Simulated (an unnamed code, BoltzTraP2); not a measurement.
# Band extrema and thermoelectric coefficients of KScTe2 (invented, CuAu-ordered zincblende type)

How do electrons and holes move in KScTe2 (invented, CuAu-ordered zincblende type)? Find the band edges, their curvature and the transport coefficients against doping.

Program: the unnamed code. Level of theory: DFT LDA, scalar-relativistic, plane waves, PAW. Results are calculated unless marked as measured.

**1. The structure**

Symmetry: P-4m2, No. 115, tetragonal system. Conventional cell: a = 5.295 Å, b = 5.295 Å, c = 7.488 Å, α = 90.00°, β = 90.00°, γ = 90.00°. Nearest to K lie 4 Te at 3.24 Å. Nearest to Sc lie 4 Te at 3.24 Å. Te has 2 Sc at 3.24 Å and 2 K at 3.24 Å nearest. Farther neighbours and most contacts between anions are not listed.

**2. A first look on a coarse mesh**

A coarse mesh with broad smearing shows cheaply whether there is a gap and how far the cell is from rest. The later settings follow from it.

The input, input.yaml:

```yaml
crystal:
  lattice:
    - [5.29465, 0.0, 0.0]
    - [0.0, 5.29465, 0.0]
    - [0.0, 0.0, 7.48777]
  atoms:
    - { symbol: K, position: [0.0, 0.0, 0.0] }
    - { symbol: Sc, position: [0.5, 0.5, 0.5] }
    - { symbol: Te, position: [0.0, 0.5, 0.25] }
    - { symbol: Te, position: [0.5, 0.0, 0.75] }
kpoints:
  mp_grid: { grid: [4, 4, 4] }
hamiltonian:
  xc: lda
scf:
  occupations: { method: gaussian, width: 0.1 }
output:
  forces: true
  stress: true
  eigenvalues: true
```

On the command line:

```sh
$ dft run input.yaml --threads 2 --pin off --max-ram 5120MiB --backend cpu --events-out ev --progress --plain --runs-dir out
```

Numbers of over 12 decimals in the logs are rounded to 6 here.

The log of the run:

```text
Engine: dft, aarch64-unknown-linux-gnu
Pseudopotentials: kind: paw
Pseudopotential: K, paw, valence charge 9, recommended cutoff 420 eV (normal), K.paw
Pseudopotential: Sc, paw, valence charge 11, recommended cutoff 420 eV (normal), Sc.paw
Pseudopotential: Te, paw, valence charge 16, recommended cutoff 420 eV (normal), Te.paw
Functional definition: SPW92
  exchange = slater_x
  correlation = pw_c
Crystal: 4 atoms, lattice volume = 209.907 Å³
Basis set: ecut = 420 eV, 4129 PW (Γ)
Bands: 32, of which v1, the nominal top of the filled ones, is band 26 counted from 1 (25 counted from 0)
Symmetry: 8 space group operations
Space group: P-4m2 (ITA 115), of the structure as read, at distance tolerance 5.9e-5 Å
k-points: 18 of 64 (time reversal used)
Non-local potential: K, projectors of the file, l = 0: 3, l = 1: 2, l = 2: 2
Non-local potential: Sc, projectors of the file, l = 0: 3, l = 1: 2, l = 2: 3, l = 3: 1
Non-local potential: Te, projectors of the file, l = 0: 2, l = 1: 2, l = 2: 2, l = 3: 2
PAW form: soft (Blöchl's): semilocal exchange-correlation on the pseudo side does not see the compensation charge
PAW frozen core: K, regenerated for the run's functional, and the local potential with it (the file was generated under x = pbe(κ = 0.804, μ = 0.219515), c = pbe(β = 0.066725))
PAW frozen core: Sc, regenerated for the run's functional, and the local potential with it (the file was generated under x = pbe(κ = 0.804, μ = 0.219515), c = pbe(β = 0.066725))
PAW frozen core: Te, regenerated for the run's functional, and the local potential with it (the file was generated under x = pbe(κ = 0.804, μ = 0.219515), c = pbe(β = 0.066725))
PAW one-centre angular grid: K, 110 points (default); XC on 64 Gauss nodes
PAW one-centre angular grid: Sc, 590 points (default); XC on 64 Gauss nodes
PAW one-centre angular grid: Te, 590 points (default); XC on 64 Gauss nodes
Initial density: superposition of atomic densities (neutral atoms: chi_scale 0, normalization atom), corrected by the library's trained network
Initial wavefunctions: pseudopotential atomic-orbital guess
Functional: x = slater, c = lda
SCF iter   1: F=—  HF=-17241.425663 eV  |F-HF|=—  |Δ(HF+E_count)|=         —  Δρ=4.68e-3  dr2=3.49e-2  ethr=1.77e-3  ⟨swp⟩=6.2  Hψ=2436  notcnv=0
preconditioner: auto → Resta (q_TF=auto, 2.162 Å⁻¹)  ε∞=3.6  [insulator: Δε(μ)=1.264 eV  Ē_g=7.422 eV  σ=0.100 eV  W_gap=1.00  n_scr=36 (ndim 8)  ℏωp=12.0 eV  f_vac=0.243  D(μ)=0.00/eV (n_scr^D=0)  ε∞_Penn≈3.6]
SCF iter   2: F=—  HF=-17241.419310 eV  |F-HF|=—  |Δ(HF+E_count)|=   6.35e-3  Δρ=2.63e-3  dr2=2.66e-2  ethr=6.72e-5  ⟨swp⟩=2.0  Hψ=1080  notcnv=0  defer=3
SCF iter   3: F=—  HF=-17241.418894 eV  |F-HF|=—  |Δ(HF+E_count)|=   4.16e-4  Δρ=2.28e-3  dr2=1.95e-2  ethr=5.12e-5  ⟨swp⟩=2.0  Hψ=756  notcnv=0  defer=3
SCF iter   4: F=—  HF=-17241.416952 eV  |F-HF|=—  |Δ(HF+E_count)|=   1.94e-3  Δρ=3.88e-4  dr2=4.75e-4  ethr=3.74e-5  ⟨swp⟩=2.0  Hψ=665  notcnv=0  defer=3
SCF iter   5: F=—  HF=-17241.417095 eV  |F-HF|=—  |Δ(HF+E_count)|=   1.43e-4  Δρ=1.54e-4  dr2=1.07e-4  ethr=9.13e-7  ⟨swp⟩=2.1  Hψ=983  notcnv=0  defer=3
SCF iter   6: F=—  HF=-17241.417094 eV  |F-HF|=—  |Δ(HF+E_count)|=   6.00e-7  Δρ=5.65e-5  dr2=1.08e-5  ethr=2.05e-7  ⟨swp⟩=2.0  Hψ=700  notcnv=0  defer=3
SCF iter   7: F=—  HF=-17241.417169 eV  |F-HF|=—  |Δ(HF+E_count)|=   7.45e-5  Δρ=1.83e-5  dr2=1.39e-6  ethr=2.08e-8  ⟨swp⟩=2.6  Hψ=860  notcnv=0  defer=3
SCF iter   8: F=-17241.417169 eV  HF=-17241.417169 eV  |F-HF|=1.93e-8  |Δ(HF+E_count)|=   3.52e-7  Δρ=3.57e-6  dr2=3.71e-8  ethr=1.92e-10  ⟨swp⟩=8.6  Hψ=2376  notcnv=0
SCF 1 converged in 8 iterations: F = -17241.417169 eV  dr2 = 3.71e-8
  greatest PAW one-centre occupation: 0.999 electrons in one spin orbital (limit 2), on the Te atom at site 3 (counted from 0), in its partial waves of l = 2
SCF converged after 8 iterations
Free energy (F): -17241.417169 eV
Harris-Foulkes:  -17241.417169 eV  (|F-HF|=1.93e-8)
Internal energy: -17241.417169 eV  (E = F + TS)
E sigma→0 (E₀):  -17241.417169 eV
Fermi energy:    2.339650 eV
--- Per-component energies (eV) ---
  E_band       = -1058.798044
  E_kinetic    = 868.681346
  E_local      = -5620.498715  (includes V_loc(G=0)·N_el)
  E_nonlocal   = -508.112797
  E_hartree    = 2804.927487
  E_xc         = -478.636020
  E_vxc        = -495.129387  (∫ρ·V_xc dr)
  E_paw        = -10672.972018  (= ΣΔE_a)
  E_vpaw       = -913.590344  (= ΣTr[D̂ρ^β])
  E_aug_tail   = -0.000403  (compensation charges beyond the density's cutoff)
  E_ewald      = -3636.725795
  E_core_change = 1.919745  (= ΣΔE_core)
  E_smearing   = -0.000000  (= −TS)
  E_closure    = 0.000000  (closes the sum)
  Σ components = -17241.417169   (vs F -17241.417169, Δ=0.00e0)
--- Forces (eV/Å), atoms counted from 1 ---
  atom   1  K     -0.00000000     0.00000000     0.00000000
  atom   2  Sc    -0.00000000     0.00000000     0.00000000
  atom   3  Te    -0.00000000     0.00000000     1.91553008
  atom   4  Te     0.00000000    -0.00000000    -1.91553008
  max |Σ_I F_I| component: 2.77e-16 eV/Å
--- Stress (GPa, compression-positive) ---
       -4.823866       0.000000      -0.000000
        0.000000      -4.823866      -0.000000
       -0.000000      -0.000000      -4.335300
  P = ⅓ Tr σ = -4.6610 GPa (-46.610 kbar)
--- Band table (eV; the first three rows and the last of 18) ---
  k-point 0: bands = [... 22 lower, 0.9113, 1.2415, 1.6342, 1.6342, 2.9694, 3.1372, 3.5849, 3.8832, ... 2 higher]
  k-point 1: bands = [... 22 lower, 0.9084, 1.0363, 1.6351, 1.6351, 2.9529, 3.1379, 3.6002, 3.8872, ... 2 higher]
  k-point 2: bands = [... 22 lower, 0.9054, 0.9054, 1.6359, 1.6359, 2.9438, 3.1386, 3.6358, 3.8912, ... 2 higher]
  k-point 17: bands = [... 22 lower, 1.0721, 1.2370, 1.2370, 1.2458, 3.0244, 3.0244, 3.1136, 3.2644, ... 2 higher]
```

Elapsed: 3.8 s, on 2 threads of Arm Neoverse V2, shared host; peak memory 0.41 GiB; 7.3 s of CPU time.

A gap read on the k-mesh alone can miss the band edges.

Numbers from this step:

```yaml
free_energy: -17241.4172 eV
pressure: -4.661 GPa
energy_per_atom: -4310.3543 eV
volume_per_atom: 52.48 Å³
vbm_k: -0.5, -0.5, 0
cbm_k: 0, 0, -0.5
gap_on_the_ground_state_mesh: 1.203 eV
direct_gap_on_the_ground_state_mesh: 1.308 eV
```

Force by atom:

| atom | x (eV/Å) | y (eV/Å) | z (eV/Å) | size |
| --- | --- | --- | --- | --- |
| K1 | 0.00 | 0.00 | 0.00 | 0.00 |
| Sc2 | 0.00 | 0.00 | 0.00 | 0.00 |
| Te3 | 0.00 | 0.00 | 1.92 | 1.92 |
| Te4 | 0.00 | 0.00 | -1.92 | 1.92 |

The cell starts stretched (-4.7 GPa), and the mesh shows a gap of 1.20 eV.

**3. Rough relaxation**

The start is far from rest, so a rough relaxation on the coarse mesh comes first.

Edit input.yaml of step 2 so:

```diff
@@ -20 +20,6 @@
   eigenvalues: true
+relax:
+  adjacent_minimum: "off"
+  f_tol: 0.05
+  max_steps: 80
+  cell: { stress_tol: 0.5 }
```

The log of the run:

```text
[...]
Crystal: 4 atoms, lattice volume = 209.907 Å³
Basis set: ecut = 420 eV, 4129 PW (Γ)
Bands: 32, of which v1, the nominal top of the filled ones, is band 26 counted from 1 (25 counted from 0)
Symmetry: 8 space group operations
[...]
k-points: 18 of 64 (time reversal used)
[...]
SCF iter   1: F=—  HF=-17241.425663 eV  |F-HF|=—  |Δ(HF+E_count)|=         —  Δρ=4.68e-3  dr2=3.49e-2  ethr=1.77e-3  ⟨swp⟩=6.2  Hψ=2436  notcnv=0
[...]
SCF iter   8: F=-17241.417169 eV  HF=-17241.417169 eV  |F-HF|=1.94e-8  |Δ(HF+E_count)|=   3.52e-7  Δρ=3.57e-6  dr2=3.71e-8  ethr=1.92e-10  ⟨swp⟩=8.6  Hψ=2376  notcnv=0
SCF 1 converged in 8 iterations: F = -17241.417169 eV  dr2 = 3.71e-8
[...]
relax step   1: F+E_penalty+E_count = -17241.41716901 eV  Δ(F+E_penalty+E_count) = +0.000e0 eV  max|allowed force component| = 1.916e0 eV/Å  Δτ_max = 0.0000 Å  P = -4.661 GPa  Ω = 209.907 Å³  (8 SCF iters, dr2 threshold 1.00e-7 eV, accepted)
Crystal: 4 atoms, lattice volume = 198.360 Å³
Basis set: ecut = 420 eV, 3881 PW (Γ)
[...]
iter 1 solved again at ethr=3.92e-4 eV; its pass at ethr=3.10e-3 eV (dr2=2.04e-1 eV) is discarded
[...]
SCF iter   7: F=-17242.395541 eV  HF=-17242.395541 eV  |F-HF|=1.46e-7  |Δ(HF+E_count)|=   1.55e-6  Δρ=7.68e-6  dr2=2.33e-7  ethr=7.69e-10  ⟨swp⟩=5.4  Hψ=2700  notcnv=0
SCF 2 converged in 7 iterations: F = -17242.395541 eV  dr2 = 2.33e-7
[...]
relax step   2: F+E_penalty+E_count = -17242.39554144 eV  Δ(F+E_penalty+E_count) = -9.784e-1 eV  max|allowed force component| = 1.412e0 eV/Å  Δτ_max = 0.1950 Å  P = -4.299 GPa  Ω = 198.360 Å³  energy of the carried Pulay correction = +8.703e-4 eV  (7 SCF iters, dr2 threshold 4.00e-7 eV, accepted)
Crystal: 4 atoms, lattice volume = 183.591 Å³
Basis set: ecut = 420 eV, 3589 PW (Γ)
[...]
SCF iter   7: F=-17243.182760 eV  HF=-17243.182760 eV  |F-HF|=3.88e-8  |Δ(HF+E_count)|=   2.38e-6  Δρ=6.97e-6  dr2=1.80e-7  ethr=7.69e-10  ⟨swp⟩=7.3  Hψ=2595  notcnv=0
SCF 3 converged in 7 iterations: F = -17243.182760 eV  dr2 = 1.80e-7
relax step   3: F+E_penalty+E_count = -17243.18276046 eV  Δ(F+E_penalty+E_count) = -7.872e-1 eV  max|allowed force component| = 7.046e-1 eV/Å  Δτ_max = 0.1949 Å  P = -2.938 GPa  Ω = 183.591 Å³  energy of the carried Pulay correction = +2.058e-3 eV  (7 SCF iters, dr2 threshold 4.00e-7 eV, accepted)
[...]
relax step   4: F+E_penalty+E_count = -17243.46091861 eV  Δ(F+E_penalty+E_count) = -2.782e-1 eV  max|allowed force component| = 4.463e-1 eV/Å  Δτ_max = 0.1761 Å  P = +0.690 GPa  Ω = 165.145 Å³  energy of the carried Pulay correction = +3.674e-3 eV  (8 SCF iters, dr2 threshold 4.00e-7 eV, accepted)
[...]
relax step   5: F+E_penalty+E_count = -17243.50014652 eV  Δ(F+E_penalty+E_count) = -3.923e-2 eV  max|allowed force component| = 5.510e-2 eV/Å  Δτ_max = 0.0703 Å  P = -0.269 GPa  Ω = 167.669 Å³  energy of the carried Pulay correction = +3.443e-3 eV  (6 SCF iters, dr2 threshold 4.00e-7 eV, accepted)
[...]
relax step   6: F+E_penalty+E_count = -17243.52259432 eV  Δ(F+E_penalty+E_count) = -2.245e-2 eV  max|allowed force component| = 2.490e-2 eV/Å  Δτ_max = 0.0332 Å  P = -0.205 GPa  Ω = 166.353 Å³  energy of the carried Pulay correction = +3.563e-3 eV  (6 SCF iters, dr2 threshold 4.00e-7 eV, accepted)
[...]
relax step   7: F+E_penalty+E_count = -17243.55960172 eV  Δ(F+E_penalty+E_count) = -3.701e-2 eV  max|allowed force component| = 1.323e-1 eV/Å  Δτ_max = 0.0609 Å  P = +0.047 GPa  Ω = 162.449 Å³  energy of the carried Pulay correction = +3.924e-3 eV  (7 SCF iters, dr2 threshold 4.00e-7 eV, accepted)
[...]
relax step   8: F+E_penalty+E_count = -17243.56638661 eV  Δ(F+E_penalty+E_count) = -6.785e-3 eV  max|allowed force component| = 3.026e-2 eV/Å  Δτ_max = 0.0244 Å  P = -0.027 GPa  Ω = 163.785 Å³  energy of the carried Pulay correction = +3.799e-3 eV  (6 SCF iters, dr2 threshold 4.00e-7 eV, accepted)
[...]
SCF iter   5: F=-17243.564880 eV  HF=-17243.564880 eV  |F-HF|=3.60e-10  |Δ(HF+E_count)|=   3.61e-9  Δρ=7.24e-7  dr2=1.26e-9  ethr=7.69e-12  ⟨swp⟩=4.8  Hψ=2258  notcnv=0
SCF 9 converged in 5 iterations: F = -17243.564880 eV  dr2 = 1.26e-9
relax step   9: F+E_penalty+E_count = -17243.56488032 eV  Δ(F+E_penalty+E_count) = +1.506e-3 eV  max|allowed force component| = 3.035e-2 eV/Å  Δτ_max = 0.0000 Å  P = -0.035 GPa  Ω = 163.785 Å³  stress off target by 5.83e-2 GPa  SCF on the basis re-selected at this cell (its energy is not comparable with the rows above)  (5 SCF iters)
basis re-selected at this cell: Δ(F+E_penalty+E_count) = +1.506e-3 eV, ΔP = -0.008 GPa vs the last step (what re-selecting the basis moved, of the pressure what is left beyond the Pulay correction that the steps carried, after the strain that the cell walked since its last selection, with what the two solves' SCF thresholds leave and, on support functions, any second-order correction that the steps lacked; it is no measure of the basis error at this ecutwfc). The dense FFT grid was sized anew with the basis: this SCF ran on 32×32×54 points, the steps before it on 36×36×54, so part of this shift can come from that change (see relax.cell in the input reference). [rest of the remark cut]
SCF converged after 5 iterations
Free energy (F): -17243.564880 eV
[...]
Internal energy: -17243.564880 eV  (E = F + TS)
E sigma→0 (E₀):  -17243.564880 eV
Fermi energy:    4.660530 eV
[...]
--- Forces (eV/Å), atoms counted from 1 ---
  atom   1  K      0.00000000     0.00000000    -0.00000000
  atom   2  Sc    -0.00000000    -0.00000000    -0.00000000
  atom   3  Te    -0.00000000    -0.00000000    -0.03035315
  atom   4  Te    -0.00000000    -0.00000000     0.03035315
  max |Σ_I F_I| component: 2.62e-16 eV/Å
--- Stress (GPa, compression-positive) ---
       -0.024076       0.000000      -0.000000
        0.000000      -0.024076      -0.000000
       -0.000000      -0.000000      -0.058309
  P = ⅓ Tr σ = -0.0355 GPa (-0.355 kbar)
--- Band table (eV; the first three rows and the last of 18) ---
  k-point 0: bands = [... 22 lower, 2.6619, 2.6738, 3.7774, 3.7774, 5.9452, 6.1239, 6.4296, 6.6618, ... 2 higher]
  k-point 1: bands = [... 22 lower, 2.6634, 2.6634, 3.7705, 3.7705, 5.9262, 6.1242, 6.3055, 7.2464, ... 2 higher]
  k-point 2: bands = [... 22 lower, 2.6649, 2.6649, 3.7636, 3.7636, 5.8951, 6.1245, 6.3417, 7.8261, ... 2 higher]
  k-point 17: bands = [... 22 lower, 2.2902, 3.0364, 3.0364, 3.1152, 5.5541, 5.5541, 6.1336, 6.2526, ... 2 higher]
--- Relaxed structure (8 steps of the walk, 8 accepted, 1 SCFs on fresh bases) ---
  F+E_penalty+E_count = -17243.56488032 eV   max|allowed force component| = 3.035e-2 eV/Å   (the final SCF, on the basis selected at the relaxed cell)
  cell:  # Å, volume = 163.7851 Å³
    - [4.532638, 0, -7.29555853517157e-17]
    - [0, 4.532638, 0]
    - [-1.031748356036785e-16, 0, 7.972092]
  atoms:
    - { symbol: K, position: [0, 0, 4.633484938711537e-19] }
    - { symbol: Sc, position: [0.5, 0.5, 0.5] }
    - { symbol: Te, position: [-2.233566118953975e-18, 0.5, 0.306903] }
    - { symbol: Te, position: [0.5, 0, 0.693097] }
```

It took 38 s on 2 threads; peak memory 0.45 GiB; 74 s of CPU time.

Step by step:

| step | energy less that of the first step (eV) | largest force component (eV/Å) | pressure (GPa) | volume (Å³) |
| --- | --- | --- | --- | --- |
| 1 | 0.0000 | 1.9155 | -4.66 | 209.91 |
| 2 | -0.9784 | 1.4119 | -4.30 | 198.36 |
| 3 | -1.7656 | 0.7046 | -2.94 | 183.59 |
| 4 | -2.0438 | 0.4463 | 0.69 | 165.14 |
| 5 | -2.0830 | 0.0551 | -0.27 | 167.67 |
| 6 | -2.1054 | 0.0249 | -0.20 | 166.35 |
| 7 | -2.1424 | 0.1323 | 0.05 | 162.45 |
| 8 | -2.1492 | 0.0303 | -0.03 | 163.79 |
| 9* | -2.1477 | 0.0304 | -0.04 | 163.79 |

Relaxation steps marked * repeat the geometry before them on a plane-wave basis chosen anew for their cell, so energy and pressure can jump there.

Forces are held to the 8 operations that the run works with; a distortion that breaks them can't arise in this run.

| cell as run | before | after | change |
| --- | --- | --- | --- |
| a (Å) | 5.295 | 4.533 | -14.4 % |
| b (Å) | 5.295 | 4.533 | -14.4 % |
| c (Å) | 7.488 | 7.972 | +6.5 % |
| volume (Å³/atom) | 52.48 | 40.95 | -22.0 % |

The atoms that moved most (Å, as changes of fractional coordinates times the final cell):

| atom | dx | dy | dz | length |
| --- | --- | --- | --- | --- |
| Te3 | 0.000 | 0.000 | 0.454 | 0.454 |
| Te4 | 0.000 | 0.000 | -0.454 | 0.454 |

The relaxed structure:

```xyz
4
Lattice="4.5326 0.0000 0.0000 0.0000 4.5326 0.0000 0.0000 0.0000 7.9721" Properties=species:S:1:pos:R:3 pbc="T T T"
K     0.0000    0.0000    0.0000
Sc    2.2663    2.2663    3.9860
Te    0.0000    2.2663    2.4467
Te    2.2663    0.0000    5.5254
```

This step gave:

| Property | Result |
| --- | --- |
| free energy | -17243.5649 eV |
| pressure | -0.03549 GPa |
| energy per atom | -4310.8912 eV |
| volume per atom | 40.95 Å³ |
| VBM k | 0, 0, 0 |
| CBM k | -0.5, -0.5, 0 |
| gap on the ground-state mesh | 1.766 eV |
| direct gap on the ground-state mesh | 2.082 eV |

The relaxation ends with a largest force component of 0.030 eV/Å and a pressure of -0.04 GPa.

**4. Relaxing the structure**

Gaps and masses hang on the geometry, which is therefore relaxed at this level first.

The input, input.yaml:

```yaml
crystal:
  lattice:
    - [4.5326382854, 0.0, 0.0]
    - [0.0, 4.5326382854, 0.0]
    - [0.0, 0.0, 7.972091508]
  atoms:
    - { symbol: K, position: [0.0, 0.0, 0.0] }
    - { symbol: Sc, position: [0.5, 0.5, 0.5] }
    - { symbol: Te, position: [0.0, 0.5, 0.3069027605] }
    - { symbol: Te, position: [0.5, 0.0, 0.6930972395] }
kpoints:
  mp_grid: { grid: [6, 6, 4] }
hamiltonian:
  xc: lda
scf:
  occupations: { method: gaussian, width: 0.02 }
output:
  forces: true
  stress: true
  eigenvalues: true
relax:
  adjacent_minimum: "off"
  f_tol: 0.005
  max_steps: 80
  cell: { stress_tol: 0.05 }
```

The log of the run:

```text
[...]
Crystal: 4 atoms, lattice volume = 163.785 Å³
Basis set: ecut = 420 eV, 3235 PW (Γ)
Bands: 32, of which v1, the nominal top of the filled ones, is band 26 counted from 1 (25 counted from 0)
Symmetry: 8 space group operations
[...]
k-points: 30 of 144 (time reversal used)
[...]
--- Relaxed structure (3 steps of the walk, 3 accepted, 1 SCFs on fresh bases) ---
[...]
cell:  # Å, volume = 163.1217 Å³
    - [4.523474, 0, 0]
    - [0, 4.523474, 0.0]
    - [0, 0.0, 7.972005]
  atoms:
    - { symbol: K, position: [0, 0, 0] }
    - { symbol: Sc, position: [0.5, 0.5, 0.5] }
    - { symbol: Te, position: [0, 0.5, 0.305795] }
    - { symbol: Te, position: [0.5, 0, 0.694205] }
[key lines of the parts left out:]
SCF converged after 5 iterations
Free energy (F): -17243.569078 eV
Fermi energy:    4.693967 eV
P = ⅓ Tr σ = -0.0078 GPa (-0.078 kbar)
```

Wall time 25 s (2 threads); peak memory 0.46 GiB.

The steps of the relaxation:

| step | energy less that of the first step (eV) | largest force component (eV/Å) | pressure (GPa) | volume (Å³) |
| --- | --- | --- | --- | --- |
| 1 | 0.0000 | 0.0307 | -0.05 | 163.79 |
| 2 | -0.0003 | 0.0023 | -0.05 | 163.47 |
| 3 | -0.0004 | 0.0019 | -0.01 | 163.12 |
| 4* | -0.0004 | 0.0019 | -0.01 | 163.12 |

Relaxation steps marked * repeat the geometry before them on a plane-wave basis chosen anew for their cell, so energy and pressure can jump there.

The run keeps the 8 symmetry operations that it works with, so distortions that break them were not tested.

| conventional cell, symmetrised | before | after | change |
| --- | --- | --- | --- |
| a (Å) | 4.533 | 4.523 | -0.2 % |
| b (Å) | 4.533 | 4.523 | -0.2 % |
| c (Å) | 7.972 | 7.972 | -0.0 % |
| volume (Å³/atom) | 40.95 | 40.78 | -0.4 % |

The relaxed structure:

```cif
data_structure
_symmetry_space_group_name_H-M 'P 1'
_symmetry_Int_Tables_number 1
_cell_length_a 4.5235
_cell_length_b 4.5235
_cell_length_c 7.9720
_cell_angle_alpha 90.000
_cell_angle_beta 90.000
_cell_angle_gamma 90.000
_cell_volume 163.12
loop_
_atom_site_label
_atom_site_type_symbol
_atom_site_fract_x
_atom_site_fract_y
_atom_site_fract_z
_atom_site_occupancy
K1 K 0.00000 0.00000 0.00000 1
Sc2 Sc 0.50000 0.50000 0.50000 1
Te3 Te 0.00000 0.50000 0.30579 1
Te4 Te 0.50000 0.00000 0.69421 1
```

Numbers from this step:

```
free energy                         : -17243.5691 eV
pressure                            : -0.007828 GPa
energy per atom                     : -4310.8923 eV
volume per atom                     : 40.78 Å³
gap on the ground-state mesh        : 1.759 eV
direct gap on the ground-state mesh : 2.090 eV
```

The cell shrank by 0.4 % in volume. First to last step the energy falls by 0.000 eV, across changes of basis; the largest move, 0.009 Å, is that of Te4 and 1 other atom alike.

(Continued in part 2 of 3.)

[Launcher and loader lines and one remark on files are left out of these logs.]

[Logs are printed without paths, hosts, clocks, repeated set-up lines and the standing remarks that a program may print on its own settings, such as how far it seeks lower states.]

[Hosts, paths, dates, database ids (printed as entryN), source tags and the programs' standing remarks are cut or masked in the printed files.]
